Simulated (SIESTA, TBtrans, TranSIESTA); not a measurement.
# Thermopower, thermal conductance and electronic figure of merit of a silicon chain with one stretched bond at 400 K

A silicon chain with one bond drawn out by 1.8 Å is a simple model of a contact about to break. Anyone who heats one side of such a contact will ask what voltage appears, how much heat the electrons carry, and whether the pair could serve as a thermoelectric element. All three answers follow from the transmission near the Fermi level. The first attempt below contains an error, which is found and corrected further on.

## From currents to three integrals

Let $T(E)$ be the transmission per spin and $\Theta$ the temperature. For coherent, elastic transport, Landauer's formula gives the electron flow from left to right, multiplied by $e>0$:

$$I=\frac{2e}{h}\int T(E)\,[f_L-f_R]\,dE .$$

The Fermi function depends only on $(E-\mu)/k_B\Theta$. Hence $\partial f/\partial\mu=-\partial f/\partial E$ and $\partial f/\partial\Theta=(-\partial f/\partial E)(E-\mu)/\Theta$. For small differences, left minus right,

$$f_L-f_R=\left(-\frac{\partial f}{\partial E}\right)\left[\Delta\mu+(E-\mu)\frac{\Delta\Theta}{\Theta}\right].$$

With $L_n=\int T(E)(E-\mu)^n(-\partial f/\partial E)\,dE$, the electric and heat currents become

$$I=\frac{2e}{h}\left[L_0\Delta\mu+L_1\frac{\Delta\Theta}{\Theta}\right],\qquad
J=\frac{2}{h}\left[L_1\Delta\mu+L_2\frac{\Delta\Theta}{\Theta}\right].$$

At equal temperatures, $G=I/(\Delta\mu/e)=(2e^2/h)L_0$. On open circuit $I=0$, so $\Delta\mu=-(L_1/L_0)\Delta\Theta/\Theta$. Electrons have charge $-e$, so $\Delta\mu=-e\Delta V$, and the thermopower is

$$S=-\frac{\Delta V}{\Delta\Theta}=-\frac{L_1}{e\Theta L_0}.$$

Putting the same $\Delta\mu$ into $J$ gives

$$\kappa=\frac{2}{h\Theta}\left(L_2-\frac{L_1^2}{L_0}\right).$$

## The Sommerfeld expansion

Put $x=(E-\mu)/k_B\Theta$ and expand $T(E)$ about $\mu$, which is set at the Fermi level. The integrals needed are

$$J_n=\int_{-\infty}^{\infty}\frac{x^n e^x}{(e^x+1)^2}\,dx .$$

Here $J_0=1$, and odd $n$ give zero by symmetry. For $x>0$ the weight is $\sum_{k\ge1}(-1)^{k+1}k\,e^{-kx}$, and term-by-term integration yields

$$J_2=4\sum_{k\ge1}\frac{(-1)^{k+1}}{k^2}=4\cdot\frac{\pi^2}{12}=\frac{\pi^2}{3},$$

$$J_4=48\sum_{k\ge1}\frac{(-1)^{k+1}}{k^4}=48\cdot\frac78\cdot\frac{\pi^4}{90}=\frac{7\pi^4}{15}.$$

Therefore

$$L_0\approx T_0+\frac{\pi^2}{6}(k_B\Theta)^2T'',$$

$$L_1\approx\frac{\pi^2}{3}(k_B\Theta)^2T'+\frac{7\pi^4}{90}(k_B\Theta)^4T''',$$

and, to lowest order, $L_2\approx(\pi^2/3)(k_B\Theta)^2T_0$. Keeping only the leading terms and dropping $L_1^2/L_0$ in $\kappa$ gives Mott's formula and the Wiedemann-Franz law:

$$S=-\frac{\pi^2k_B^2\Theta}{3e}\frac{d\ln T}{dE},\qquad \kappa=L_{WF}\Theta G,\qquad L_{WF}=\frac{\pi^2k_B^2}{3e^2}.$$

The electronic figure of merit is then $Z_{el}\Theta=S^2G\Theta/\kappa=S^2/L_{WF}$.

## First attempt

| quantity | symbol | value | unit | origin |
| --- | --- | --- | --- | --- |
| transmission one grid step below the Fermi level | $T_-$ | 0.1059 | – | computed [1] |
| transmission at the Fermi level | $T_0$ | 0.1075 | – | computed [1] |
| transmission one grid step above | $T_+$ | 0.1090 | – | computed [1] |
| grid step | $\delta$ | 0.02500 | eV | computed [1] |
| temperature | $\Theta$ | 400 | K | chosen condition |
| level of the transmission function | $\text{level}$ | PBE, SZP atomic-orbital basis | – | computed [1] |
| transmission two steps below | $T_{--}$ | 0.1043 | – | computed [1] |
| transmission two steps above | $T_{++}$ | 0.1105 | – | computed [1] |

[1] Computed: TBtrans 5.4.2, PBE, numerical atomic orbitals (SZP), PseudoDojo norm-conserving files converted to PSML; open system by non-equilibrium Green functions.

Constants: $k_B$ = 8.6173×10⁻⁵ eV/K; $G_0$ = 7.7481×10⁻⁵ S.

transmission per spin near the Fermi level (computed: TBtrans 5.4.2, PBE, numerical atomic orbitals (SZP), PseudoDojo norm-conserving files converted to PSML; open system by non-equilibrium Green functions):

| E − E_F (eV) | T(E) |
| --- | --- |
| −0.07500 | 0.1026 |
| −0.05000 | 0.1043 |
| −0.02500 | 0.1059 |
| 0 | 0.1075 |
| 0.02500 | 0.1090 |
| 0.05000 | 0.1105 |
| 0.07500 | 0.1119 |

The central difference across the Fermi level gives the logarithmic slope:

$$\frac{d\ln T}{dE}=\frac{\ln(0.1090/0.1059)}{2\times0.02500\ \text{eV}}=0.5771\ \text{eV}^{-1}.$$

The prefactor, with $k_B$ in eV/K and a factor $10^6$ from V to µV, is

$$\frac{\pi^2k_B^2\Theta}{3e}=\frac{\pi^2}{3}(8.6173\times10^{-5})^2\times400\times10^6=9.772\ \text{µV eV/K}.$$

Their product is the thermopower:

$$S=9.772\times0.5771=5.64\ \text{µV/K}.$$

The conductance is

$$G=G_0T_0=7.7481\times10^{-5}\ \text{S}\times0.1075=8.329\ \text{µS}.$$

The Lorenz number and the thermal conductance follow:

$$L_{WF}=\frac{\pi^2}{3}(8.6173\times10^{-5})^2=2.443\times10^{-8}\ \text{V}^2/\text{K}^2,$$

$$\kappa=2.443\times10^{-8}\times400\times8.329\times10^{-6}\ \text{W/K}=81.4\ \text{pW/K}.$$

## A check on the sign

The transmission rises with energy. The hot lead has more electrons above the Fermi level and fewer below it than the cold lead. Those above pass more easily, so electrons collect on the cold side. The hot side becomes positive, $\Delta V/\Delta\Theta>0$, and $S$ must be negative. The value just found is positive.

The formula was right. The minus sign, which comes from the electron's charge through $\Delta\mu=-e\Delta V$, was lost when the prefactor was multiplied by the slope. Restored, it gives

$$S=-9.772\times0.5771=-5.64\ \text{µV/K}.$$

The conductances do not contain $S$ and stand. The figure of merit contains its square and could not have exposed the error:

$$Z_{el}\Theta=\frac{(-5.64\times10^{-6})^2}{2.443\times10^{-8}}=0.00130.$$

## The next order

The thermal energy is $k_B\Theta=8.6173\times10^{-5}\times400=0.03447$ eV. The derivatives at the Fermi level are

$$T'=\frac{8(0.1090-0.1059)-(0.1105-0.1043)}{12\times0.02500}=0.0620\ \text{eV}^{-1},$$

$$T''=\frac{0.1090+0.1059-2\times0.1075}{0.02500^2}=-0.160\ \text{eV}^{-2},$$

$$T'''=\frac{0.1105-0.1043-2(0.1090-0.1059)}{2\times0.02500^3}=0 .$$

Binary arithmetic leaves $-4.44\times10^{-13}\ \text{eV}^{-3}$ for the last one, a rounding residue without physical meaning. With $T'''=0$,

$$L_0=0.1075+\frac{\pi^2}{6}\times0.03447^2\times(-0.160)=0.1072,$$

$$S_2=-\frac{(\pi^2/3)\times0.03447^2\times0.0620}{400\times0.1072}\times10^6=-5.65\ \text{µV/K}.$$

| step | symbol | value | unit |
| --- | --- | --- | --- |
| logarithmic slope by a central difference | $d\ln T/dE$ | 0.5771 | 1/eV |
| prefactor of Mott's formula | $\pi^2k_B^2\Theta/3e$ | 9.772 | µV eV/K |
| thermopower | $S$ | −5.64 | µV/K |
| conductance | $G$ | 8.329 | µS |
| Sommerfeld value of the Lorenz number | $L_{WF}$ | 2.443×10⁻⁸ | V²/K² |
| electronic thermal conductance | $\kappa$ | 81.4 | pW/K |
| electronic figure of merit | $Z_{el}\Theta$ | 0.00130 | – |
| thermal energy | $k_B\Theta$ | 0.03447 | eV |
| first derivative of T, five points | $T'$ | 0.0620 | 1/eV |
| second derivative | $T''$ | −0.160 | 1/eV² |
| third derivative | $T'''$ | −4.44×10⁻¹³ | 1/eV³ |
| thermopower with the next order of the expansion | $S_2$ | −5.65 | µV/K |

## Against the full integrals

The reference evaluates $L_n$ over the whole computed $T(E)$, interpolated in $\ln T$ on a fine grid. It uses the same PBE transmission as the estimate, so the comparison tests the Sommerfeld expansion and not the electronic structure.

| quantity | model | reference value | unit | model less reference |
| --- | --- | --- | --- | --- |
| thermopower, Mott's formula | −5.64 | −5.65 (a) | µV/K | +0.010 (+0.2 %) |
| thermopower, next order | −5.65 | −5.65 (a) | µV/K | 0 (+0.0 %) |
| conductance | 8.329 | 8.316 (a) | µS | +0.013 (+0.2 %) |
| electronic thermal conductance | 81.4 | 80.8 (a) | pW/K | +0.60 (+0.7 %) |

(a) Full calculation, as in [1].

The thermopower agrees more closely than four-figure transmissions can guarantee: one unit in the last place of $T_+-T_-$ changes the slope by about three per cent. The wider table supports the slope, however. The differences between points one, two and three steps either side of the Fermi level are in the ratio 1:2:3. The contribution of a constant slope to $L_1$ peaks at about $\pm2.4\,k_B\Theta$, roughly 0.08 eV, just beyond the ends of the table.

The simple formulas put both conductances slightly too high, and the downward curvature of $T(E)$ explains this. The next term in $L_2$ is $(J_4/2)(k_B\Theta)^4T''$. Relative to the leading term, it is about four times the corresponding correction to $L_0$, so $\kappa$ should miss by more than $G$, as it does. The dropped $L_1^2/L_0$ adds only about 0.1 per cent, since its share of $L_2$ is $S^2/L_{WF}$.

The curvature itself is poorly fixed by the nearest points: half a unit in the last place of $T_0$ changes $T''$ by its full amount. Three steps out, the sum of the two transmissions falls short of $2T_0$ by five times as much as it does one step out. A parabola would give nine times, so the curvature is probably little more than half the value used in $S_2$.

## What the agreement says about the stretched chain

At 400 K this model junction has a small negative thermopower, and its electrons carry heat almost exactly as the Wiedemann-Franz law requires. The table shows no narrow resonance within the thermal window. A plausible reason is that a single weak bond leaves no atom isolated from both leads: a state at either broken end is broadened by the metallic chain to which it belongs.

That smoothness makes the formulas accurate and the junction a poor thermoelectric. Within $Z_{el}\Theta=S^2/L_{WF}$, a figure of merit of one would need a thermopower nearly thirty times larger. Phonons also carry heat and lower the true figure further.

The larger doubt is where the Fermi level lies on the curve. From the lower end of the table to the upper, $T'$ falls while $T$ grows, so the size of $S$ drops by roughly a quarter, but its sign stays the same. An error of several tenths of an electronvolt would leave this stretch, and neither the size nor the sign of $S$ would then be secure. Such an error is conceivable with PBE, a small basis and monatomic leads that screen poorly. The geometry is also unrelaxed, so these values describe the model junction and not a measured contact.

Measured cost of this study's runs, whether or not they are used above (PBE, Si, k-mesh 1×1×2, basis SZP, transverse mesh 1×1), all on 2 MPI ranks of Arm Neoverse V2, shared host:

| program | run | atoms | runs | wall time |
| --- | --- | --- | --- | --- |
| SIESTA | SCF | 4 | 6 | 3.7 to 3.8 s each |
| TranSIESTA | SCF | 12 | 6 | 16 to 25 s each |
| TBtrans | transmission | 12 | 1 | 1.1 s |

Each time is that of one step. Some steps read the files of earlier runs, which need not all be listed here.
